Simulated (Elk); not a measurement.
# CmBi with and without a Hubbard term

One order of CmBi is run under several DFT+U schemes. What changes?

Main program and level: Elk 11.2.3 (patched build); PBE; all-electron APW+lo, Dirac cores, scalar-relativistic bands with second-variational spin-orbit coupling.

**1. Starting point**

The structure is cubic, space group Fm-3m (No. 225). The conventional cell has a = 6.328 Å, b = 6.328 Å, c = 6.328 Å, α = 90.00°, β = 90.00°, γ = 90.00°. Cm has 6 Bi at 3.16 Å nearest. Nearest to Bi lie 6 Cm at 3.16 Å. Farther neighbours are not listed.

**2. No U**

The run without a Hubbard term is the reference.

The last three numbers of an atom's line are a seed field in its sphere. It points against the wanted moment and shrinks by the factor reducebf each loop.

File elk.in:

```
tasks
  0
  15

xctype
  20

rgkmax
  7.0

nempty
  12

swidth
  0.001

reducebf
  0.7

epsengy
  1e-05

maxscl
  150

lmaxi
  3

spinorb
  .true.

cmagz
  .true.

spinpol
  .true.

sppath
  './'

avec
  0.00000000000 5.97909345832 5.97909345832
  5.97909345832 0.00000000000 5.97909345832
  5.97909345832 5.97909345832 0.00000000000

atoms
  2
  'Cm.in'
  1
  0.5000000000 0.5000000000 0.5000000000   0.000000 0.000000 -0.750000
  'Bi.in'
  1
  0.0000000000 0.0000000000 0.0000000000   0.000000 0.000000 0.000000

ngridk
  6 6 6
```

On the command line:

```bash
$ OMP_NUM_THREADS=2 elk
```

Numbers of over 12 decimals in the logs are rounded to 6 here.

Output:

```text
Warning(gndstate): core states of species 2 leak from the muffin-tin :   0.6971354036E-03
Warning(chksvso): spin-orbit splittings by the second variation are low [figures from our tests cut]: local-orbitals by j (lorbdm 7 and 8, zora) mend levels alone

--- INFO.OUT ---
┌─────────────────────────┐
│ Elk code version 11.2.3 │
└─────────────────────────┘

All units are atomic (Hartree, Bohr, etc.)

┌─────────────────────────────────────────────────┐
│ Ground-state run starting from atomic densities │
└─────────────────────────────────────────────────┘

Lattice vectors :
   0.000000000       5.979093458       5.979093458
   5.979093458       0.000000000       5.979093458
   5.979093458       5.979093458       0.000000000

Species : 1 (Cm)
 parameters loaded from : Cm.in
 name : curium
 nuclear charge    :   -96.00000000
 electronic charge :    96.00000000
 atomic mass :    450253.4561
 muffin-tin radius :    3.000000000
 number of radial points in muffin-tin :   1593
 inner part over the whole radius :   0.9921970442E-02
 number on inner part of muffin-tin    :   1148
 approximate nuclear radius :   0.1109296213E-03
 number of mesh points to nuclear radius :    609
 atomic positions (lattice), magnetic fields (Cartesian) :
  1 :   0.00000000  0.00000000  0.00000000    0.00000000  0.00000000 -0.75000000

Species : 2 (Bi)
 parameters loaded from : Bi.in
 name : bismuth
 nuclear charge    :   -83.00000000
 electronic charge :    83.00000000
 atomic mass :    380947.9285
 muffin-tin radius :    2.800000000
 number of radial points in muffin-tin :   1393
 inner part over the whole radius :   0.9976520004E-02
 number on inner part of muffin-tin    :   1001
 approximate nuclear radius :   0.1052171418E-03
 number of mesh points to nuclear radius :    526
 atomic positions (lattice), magnetic fields (Cartesian) :
  1 :   0.50000000  0.50000000  0.50000000    0.00000000  0.00000000  0.00000000

Total number of atoms per unit cell :    2
Total muffin-tin volume :    205.0496581
 ratio of muffin-tin to unit cell volume :   0.4796484311

Spin treatment :
 spin-polarised
 spin-orbit coupling
 global magnetic field (Cartesian) :    0.000000000       0.000000000       0.000000000
 collinear magnetisation in z-direction

Number of Bravais lattice symmetries :   48
Number of crystal symmetries         :    8
Crystal has inversion symmetry
Real symmetric eigensolver will be used

k-point grid :      6     6     6
k-point offset :    0.000000000       0.000000000       0.000000000
k-point set is reduced with full crystal symmetry group
Total number of k-points :       36

Muffin-tin radius times maximum |G+k| :    7.000000000
 using average radius
Maximum |G+k| for APW functions       :    2.413793103
Maximum (1/2)|G+k|²                   :    2.913198573
Maximum |G| for potential and density :    12.00000000
Constant for pseudocharge density :    9
 order of it for each species :   16  16
 order of it for pair densities of each species (exact exchange by exxq0 0: 16) :   10   9
Radial integration step length :    1

G-vector grid sizes :     35    35    35
Number of G-vectors :    12387

Maximum angular momentum used for
 APW functions            :    8
 outer part of muffin-tin :    6
 inner part of muffin-tin :    3

Number of empty states         :     24
Total number of valence states :     82
Total number of core states    :    146

Third-order local-orbitals added for an l without core states : T
Total number of local-orbitals :     42

Exchange-correlation functional :     20     0     0
 Perdew-Burke-Ernzerhof, Phys. Rev. Lett. 77, 3865 (1996)
 gradient requirement :    1
 generalised gradient approximation (GGA)

Smearing type :    3
 Fermi-Dirac
Smearing width :   0.1000000000E-02
Effective electronic temperature (K) :    315.7750248

Mixing type :    3
 Broyden mixing, J. Phys. A: Math. Gen. 17, L317 (1984)

Kohn-Sham potential initialised from atomic data

┌──────────────────────────────┐
│ Self-consistent loop started │
└──────────────────────────────┘

┌─────────────────┐
│ Loop number : 1 │
└─────────────────┘

Energies :
 Fermi                       :     0.129871
 sum of occupied eigenvalues :     -33265.978860561
 electron kinetic            :      64740.912271322
 core electron kinetic       :      64399.862232343
 Coulomb                     :     -116772.03939737
 Coulomb potential           :     -96795.472520339
 nuclear-nuclear             :     -3813.5039865435
 electron-nuclear            :     -129189.56249873
 Hartree                     :      16231.027087901
 Madelung                    :     -68374.303137202
 xc potential                :     -1211.0148211216
 xc effective B-field        :    -0.433255
 external B-field            :      0.000000
 exchange                    :     -906.38285229507
 correlation                 :     -11.194885235698
 electron entropic           :    -0.10443877938991E-03
 total energy                :     -52948.704968019
 (external B-field energy excluded from total)

Density of states at Fermi energy :    29.29409983
 (states/Hartree/unit cell)

Estimated indirect band gap :   0.5948489272E-03
 from k-point 28 to k-point 28
Estimated direct band gap   :   0.5948489272E-03
 at k-point 28

Charges :
 core                        :    146.0000000
 valence                     :    33.00000000
 interstitial                :    3.353137650
 muffin-tins (core leakage)
  species : 1 (Cm)
   atom 1                    :    94.03968861     (  0.3677844300E-04)
  species : 2 (Bi)
   atom 1                    :    81.60717374     (  0.7192095080E-03)
 total in muffin-tins        :    175.6468624
 total calculated charge     :    178.9989757
 total charge                :    179.0000000
 error                       :   0.1024277794E-02

Moments :
 interstitial                :   0.1471967972
 muffin-tins
  species : 1 (Cm)
   atom 1                    :    6.435883465
  species : 2 (Bi)
   atom 1                    :  -0.3944669472E-01
 total in muffin-tins        :    6.396436770
 total moment                :    6.543633567

[... earlier loops left out ...]

┌──────────────────┐
│ Loop number : 21 │
└──────────────────┘

Energies :
 Fermi                       :     0.253407
 sum of occupied eigenvalues :     -33245.927312309
 electron kinetic            :      64744.914540887
 core electron kinetic       :      64400.687662840
 Coulomb                     :     -116775.29807257
 Coulomb potential           :     -96789.452862451
 nuclear-nuclear             :     -3813.5039865435
 electron-nuclear            :     -129202.16920158
 Hartree                     :      16240.375115556
 Madelung                    :     -68380.571641342
 xc potential                :     -1200.9548185783
 xc effective B-field        :    -0.434167
 external B-field            :      0.000000
 exchange                    :     -906.57949548400
 correlation                 :     -11.197185907383
 electron entropic           :    -0.23845996761163E-03
 total energy                :     -52948.160451532
 (external B-field energy excluded from total)

Density of states at Fermi energy :    64.38355841
 (states/Hartree/unit cell)

Estimated indirect band gap :   0.3904970471E-02
 from k-point 13 to k-point 35
Estimated direct band gap   :   0.4632640704E-02
 at k-point 35

Charges :
 core                        :    146.0000000
 valence                     :    33.00000000
 interstitial                :    3.274783726
 muffin-tins (core leakage)
  species : 1 (Cm)
   atom 1                    :    94.16766568     (  0.3565182733E-04)
  species : 2 (Bi)
   atom 1                    :    81.55755060     (  0.6971354036E-03)
 total in muffin-tins        :    175.7252163
 total calculated charge     :    178.9990136
 total charge                :    179.0000000
 error                       :   0.9863822373E-03

Moments :
 interstitial                :   0.1766116582
 muffin-tins
  species : 1 (Cm)
   atom 1                    :    6.469208726
  species : 2 (Bi)
   atom 1                    :  -0.7104000432E-01
 total in muffin-tins        :    6.398168722
 total moment                :    6.574780380

┌──────────────────────────────┐
│ Self-consistent loop stopped │
└──────────────────────────────┘

Warning : core states of species 2 leak from the muffin-tin :   0.6971354036E-03

Wrote STATE.OUT
```

Run time: 2.6 min. Hardware: 2 threads of Arm Neoverse V2, shared host; peak memory 0.26 GiB; 5.2 min of CPU time.

Numbers from this step:

| Quantity | Value |
| --- | --- |
| density of states at the Fermi level | 2.366 states/eV/cell |
| moment between the spheres | 0.1766 μB |
| magnetization | 6.575 μB |
| final state | ferromagnetic |
| largest moment | 6.469 μB |

After 21 cycles the largest moment stands at 6.47 μB.

Orbital moment <L> in the sphere by atom:

```
atom  x (μB)  y (μB)  z (μB)   size
 Cm1   0.000   0.000   0.442  0.442
 Bi2   0.000   0.000  -0.002  0.002
```

**3. U = 4.00 eV, J = 0.50 eV on Cm f (fully localised)**

Fully localised double counting pushes orbitals towards full or empty, which suits localised shells.

elk.in: that of step 2 with these lines changed.

```diff
@@ -3,2 +3,4 @@
   15
+  33
+  73
 
@@ -37,2 +39,5 @@
 
+tmwrite
+  .true.
+
 sppath
@@ -56 +61,12 @@
   6 6 6
+
+dft+u
+  1 1
+  1 3 0.146997 0.018375
+
+plot3d
+  0 0 0
+  1 0 0
+  0 1 0
+  0 0 1
+  23 23 23
```

On the command line:

```bash
$ OMP_NUM_THREADS=2 elk
```

Output:

```text
Warning(gndstate): core states of species 2 leak from the muffin-tin :   0.6979856246E-03
Warning(gndstate): forces or DFT+U at lmaxo under 8 : 6
  [figures from our tests cut]: type lmaxo 8 and lmaxapw 10
Warning(chksvso): spin-orbit splittings by the second variation are low [figures from our tests cut]: local-orbitals by j (lorbdm 7 and 8, zora) mend levels alone

--- INFO.OUT ---
┌─────────────────────────┐
│ Elk code version 11.2.3 │
└─────────────────────────┘

All units are atomic (Hartree, Bohr, etc.)

┌─────────────────────────────────────────────────┐
│ Ground-state run starting from atomic densities │
└─────────────────────────────────────────────────┘

Lattice vectors :
   0.000000000       5.979093458       5.979093458
   5.979093458       0.000000000       5.979093458
   5.979093458       5.979093458       0.000000000

Species : 1 (Cm)
 muffin-tin radius :    3.000000000
 atomic positions (lattice), magnetic fields (Cartesian) :
  1 :   0.00000000  0.00000000  0.00000000    0.00000000  0.00000000 -0.75000000

Species : 2 (Bi)
 muffin-tin radius :    2.800000000
 atomic positions (lattice), magnetic fields (Cartesian) :
  1 :   0.50000000  0.50000000  0.50000000    0.00000000  0.00000000  0.00000000

Total number of atoms per unit cell :    2
Total muffin-tin volume :    205.0496581
 ratio of muffin-tin to unit cell volume :   0.4796484311

Spin treatment :
 spin-polarised
 spin-orbit coupling
 global magnetic field (Cartesian) :    0.000000000       0.000000000       0.000000000
 collinear magnetisation in z-direction

Number of Bravais lattice symmetries :   48
Number of crystal symmetries         :    8
Crystal has inversion symmetry
Real symmetric eigensolver will be used

k-point grid :      6     6     6
k-point offset :    0.000000000       0.000000000       0.000000000
k-point set is reduced with full crystal symmetry group
Total number of k-points :       36

Muffin-tin radius times maximum |G+k| :    7.000000000
 using average radius
Maximum |G+k| for APW functions       :    2.413793103
Maximum (1/2)|G+k|²                   :    2.913198573
Maximum |G| for potential and density :    12.00000000
Constant for pseudocharge density :    9
 order of it for each species :   16  16
 order of it for pair densities of each species (exact exchange by exxq0 0: 16) :   10   9
Radial integration step length :    1

G-vector grid sizes :     35    35    35
Number of G-vectors :    12387

Maximum angular momentum used for
 APW functions            :    8
 outer part of muffin-tin :    6

Number of empty states         :     24
Total number of valence states :     82
Total number of core states    :    146

Third-order local-orbitals added for an l without core states : T
Total number of local-orbitals :     42

Exchange-correlation functional :     20     0     0
 Perdew-Burke-Ernzerhof, Phys. Rev. Lett. 77, 3865 (1996)
 gradient requirement :    1
 generalised gradient approximation (GGA)

DFT+U calculation
 fully localised limit (FLL)
 see Phys. Rev. B 52, R5467 (1995)
 species : 1 (Cm), l = 3, U =   0.14699700, J =   0.01837500

Smearing type :    3
 Fermi-Dirac
Smearing width :   0.1000000000E-02
Effective electronic temperature (K) :    315.7750248

Mixing type :    3
 Broyden mixing, J. Phys. A: Math. Gen. 17, L317 (1984)

Kohn-Sham potential initialised from atomic data

┌──────────────────────────────┐
│ Self-consistent loop started │
└──────────────────────────────┘

[... earlier loops left out ...]

┌──────────────────┐
│ Loop number : 35 │
└──────────────────┘

Energies :
 Fermi                       :     0.262382
 sum of occupied eigenvalues :     -33247.934218921
 electron kinetic            :      64744.498377911
 core electron kinetic       :      64400.857340641
 Coulomb                     :     -116775.36585073
 Coulomb potential           :     -96791.095379408
 nuclear-nuclear             :     -3813.5039865435
 electron-nuclear            :     -129200.55091293
 Hartree                     :      16238.689048746
 Madelung                    :     -68379.818161021
 xc potential                :     -1200.9196633523
 xc effective B-field        :    -0.417552
 external B-field            :      0.000000
 exchange                    :     -906.53963745343
 correlation                 :     -11.198150403747
 DFT+U                       :     0.451480
 electron entropic           :    -0.61995139353516E-04
 total energy                :     -52948.153843016
 (external B-field energy excluded from total)

Density of states at Fermi energy :    19.19226236
 (states/Hartree/unit cell)

Estimated indirect band gap :   0.1049961803E-02
 from k-point 28 to k-point 28
Estimated direct band gap   :   0.1049961803E-02
 at k-point 28

Charges :
 core                        :    146.0000000
 valence                     :    33.00000000
 interstitial                :    3.312000514
 muffin-tins (core leakage)
  species : 1 (Cm)
   atom 1                    :    94.11800532     (  0.3486899202E-04)
  species : 2 (Bi)
   atom 1                    :    81.56999417     (  0.6979856246E-03)
 total in muffin-tins        :    175.6879995
 total calculated charge     :    178.9990069
 total charge                :    179.0000000
 error                       :   0.9930964380E-03

Moments :
 interstitial                :   0.1089955074
 muffin-tins
  species : 1 (Cm)
   atom 1                    :    6.308662075
  species : 2 (Bi)
   atom 1                    :  -0.9215166236E-01
 total in muffin-tins        :    6.216510413
 total moment                :    6.325505921

┌──────────────────────────────┐
│ Self-consistent loop stopped │
└──────────────────────────────┘

Warning : core states of species 2 leak from the muffin-tin :   0.6979856246E-03

Warning : forces or DFT+U at lmaxo under 8 : 6

Wrote STATE.OUT
```

Wall time 5.3 min (2 threads); peak memory 0.26 GiB; 11 min of CPU time.

Read from the output:

| Property | Result |
| --- | --- |
| density of states at the Fermi level | 0.7053 states/eV/cell |
| moment between the spheres | 0.1090 μB |
| magnetization | 6.326 μB |
| final state | ferromagnetic |
| largest moment | 6.309 μB |

The largest spin moment is -0.16 μB from that of the first run.

Orbital moment <L> in the sphere by atom:

```
atom  x (μB)  y (μB)  z (μB)   size
 Cm1   0.000   0.000   0.322  0.322
 Bi2   0.000   0.000  -0.007  0.007
```

FDU.OUT:

```text

   1   3 : species, l
  0.1469970000     : F^(0)
  0.2190218280     : F^(2)
  0.1463390288     : F^(4)
  0.1082670863     : F^(6)
  0.1469970000     : U
  0.1837500000E-01 : J
```

In eV, for the first corrected species: U = 4.00, J = 0.50.

Tensor moments of the density matrix of the first corrected atom (TENSMOM.OUT, the program's normalisation), largest first:

```
k  p  r  magnitude  energy (Ha)
0  0  0      6.993       2.3e-4
0  1  1      6.129       -0.173
1  1  0      2.464      -0.0382
1  1  2      1.497      -0.0141
2  1  3     0.4820     -0.00135
2  1  1     0.2093      -2.5e-4
1  0  1     0.1820      -2.1e-4
3  1  4     0.1281      -7.5e-5
2  0  2     0.1060       3.3e-7
4  0  4    0.06077      -1.2e-5
```

Here k is the rank of the orbital part, p = 1 marks spin, 000 is the shell's charge, 011 its spin, 101 its orbital moment and 110 the spin–orbit term.

**4. A Yukawa screening of 3 1/bohr on Cm f (fully localised)**

Only the screening constant of the Yukawa potential is typed; U and J both come out of the radial functions.

elk.in: that of step 3 with these lines changed.

```diff
@@ -3,4 +3,2 @@
   15
-  33
-  73
 
@@ -63,10 +61,3 @@
 dft+u
-  1 1
-  1 3 0.146997 0.018375
-
-plot3d
-  0 0 0
-  1 0 0
-  0 1 0
-  0 0 1
-  23 23 23
+  1 4
+  1 3 3.000000
```

On the command line:

```bash
$ OMP_NUM_THREADS=2 elk
```

Output:

```text
Warning(gndstate): core states of species 2 leak from the muffin-tin :   0.6975254881E-03
Warning(gndstate): forces or DFT+U at lmaxo under 8 : 6
  [figures from our tests cut]: type lmaxo 8 and lmaxapw 10
Warning(chksvso): spin-orbit splittings by the second variation are low [figures from our tests cut]: local-orbitals by j (lorbdm 7 and 8, zora) mend levels alone

--- INFO.OUT ---
┌─────────────────────────┐
│ Elk code version 11.2.3 │
└─────────────────────────┘

All units are atomic (Hartree, Bohr, etc.)

[...]
total charge                :    179.0000000
 error                       :   0.9962077176E-03

Moments :
 interstitial                :   0.1437999568
 muffin-tins
  species : 1 (Cm)
   atom 1                    :    6.385159355
  species : 2 (Bi)
   atom 1                    :  -0.7734487302E-01
 total in muffin-tins        :    6.307814482
 total moment                :    6.451614439

┌──────────────────────────────┐
│ Self-consistent loop stopped │
└──────────────────────────────┘

Warning : core states of species 2 leak from the muffin-tin :   0.6975254881E-03

Warning : forces or DFT+U at lmaxo under 8 : 6

Wrote STATE.OUT

[key lines of the parts left out:]
total energy                :     -52948.159273292
```

The job ended after 4.1 min (2 threads; peak memory 0.26 GiB).

Numbers from this step:

```yaml
density_of_states_at_the_fermi_level: 0.8510 states/eV/cell
moment_between_the_spheres: 0.1438 μB
magnetization: 6.452 μB
final_state: ferromagnetic
largest_moment: 6.385 μB
```

The largest spin moment is -0.08 μB from that of the first run.

FDU.OUT:

```text

   1   3 : species, l
  0.6206228696E-01 : F^(0)
  0.1682472702     : F^(2)
  0.1668767032     : F^(4)
  0.1444040380     : F^(6)
  0.6206228696E-01 : U
  0.1814462873E-01 : J
   3.000000000     : screening length λ
```

In eV, for the first corrected species: U = 1.69, J = 0.49.

**5. U = 6.00 eV, J = 0.50 eV on Cm f (fully localised)**

The same form with other values shows how far the result hangs on them.

elk.in: that of step 4 with these lines changed.

```diff
@@ -61,3 +61,3 @@
 dft+u
-  1 4
-  1 3 3.000000
+  1 1
+  1 3 0.220496 0.018375
```

On the command line:

```bash
$ OMP_NUM_THREADS=2 elk
```

Output:

```text
Warning(gndstate): core states of species 2 leak from the muffin-tin :   0.6982041611E-03
Warning(gndstate): forces or DFT+U at lmaxo under 8 : 6
  [figures from our tests cut]: type lmaxo 8 and lmaxapw 10
Warning(chksvso): spin-orbit splittings by the second variation are low [figures from our tests cut]: local-orbitals by j (lorbdm 7 and 8, zora) mend levels alone

--- INFO.OUT ---
┌─────────────────────────┐
│ Elk code version 11.2.3 │
└─────────────────────────┘

All units are atomic (Hartree, Bohr, etc.)

[...]
total charge                :    179.0000000
 error                       :   0.9955813727E-03

Moments :
 interstitial                :   0.9865574590E-01
 muffin-tins
  species : 1 (Cm)
   atom 1                    :    6.351462591
  species : 2 (Bi)
   atom 1                    :  -0.9237969120E-01
 total in muffin-tins        :    6.259082899
 total moment                :    6.357738645

┌──────────────────────────────┐
│ Self-consistent loop stopped │
└──────────────────────────────┘

Warning : core states of species 2 leak from the muffin-tin :   0.6982041611E-03

Warning : forces or DFT+U at lmaxo under 8 : 6

Wrote STATE.OUT

[key lines of the parts left out:]
total energy                :     -52948.147563518
```

It took 5.4 min on 2 threads; peak memory 0.26 GiB.

This step gave:

- density of states at the Fermi level: 0.7105 states/eV/cell
- moment between the spheres: 0.09866 μB
- magnetization: 6.358 μB
- final state: ferromagnetic
- largest moment: 6.351 μB

The largest spin moment is -0.12 μB from that of the first run.

(Continued in part 2 of 2.)

[Logs and program files are shortened in this print: banners, set-up blocks, solver, clock and traceback lines can be left out without a mark of their own.]

[Logs are printed without paths, hosts, clocks, repeated set-up lines and the standing remarks that a program may print on its own settings, such as how far it seeks lower states.]

[Hosts, paths, dates, database ids (printed as entryN), source tags and the programs' standing remarks are cut or masked in the printed files.]

[Where a cell is said to come from a database of computed structures, the database is the Materials Project.]
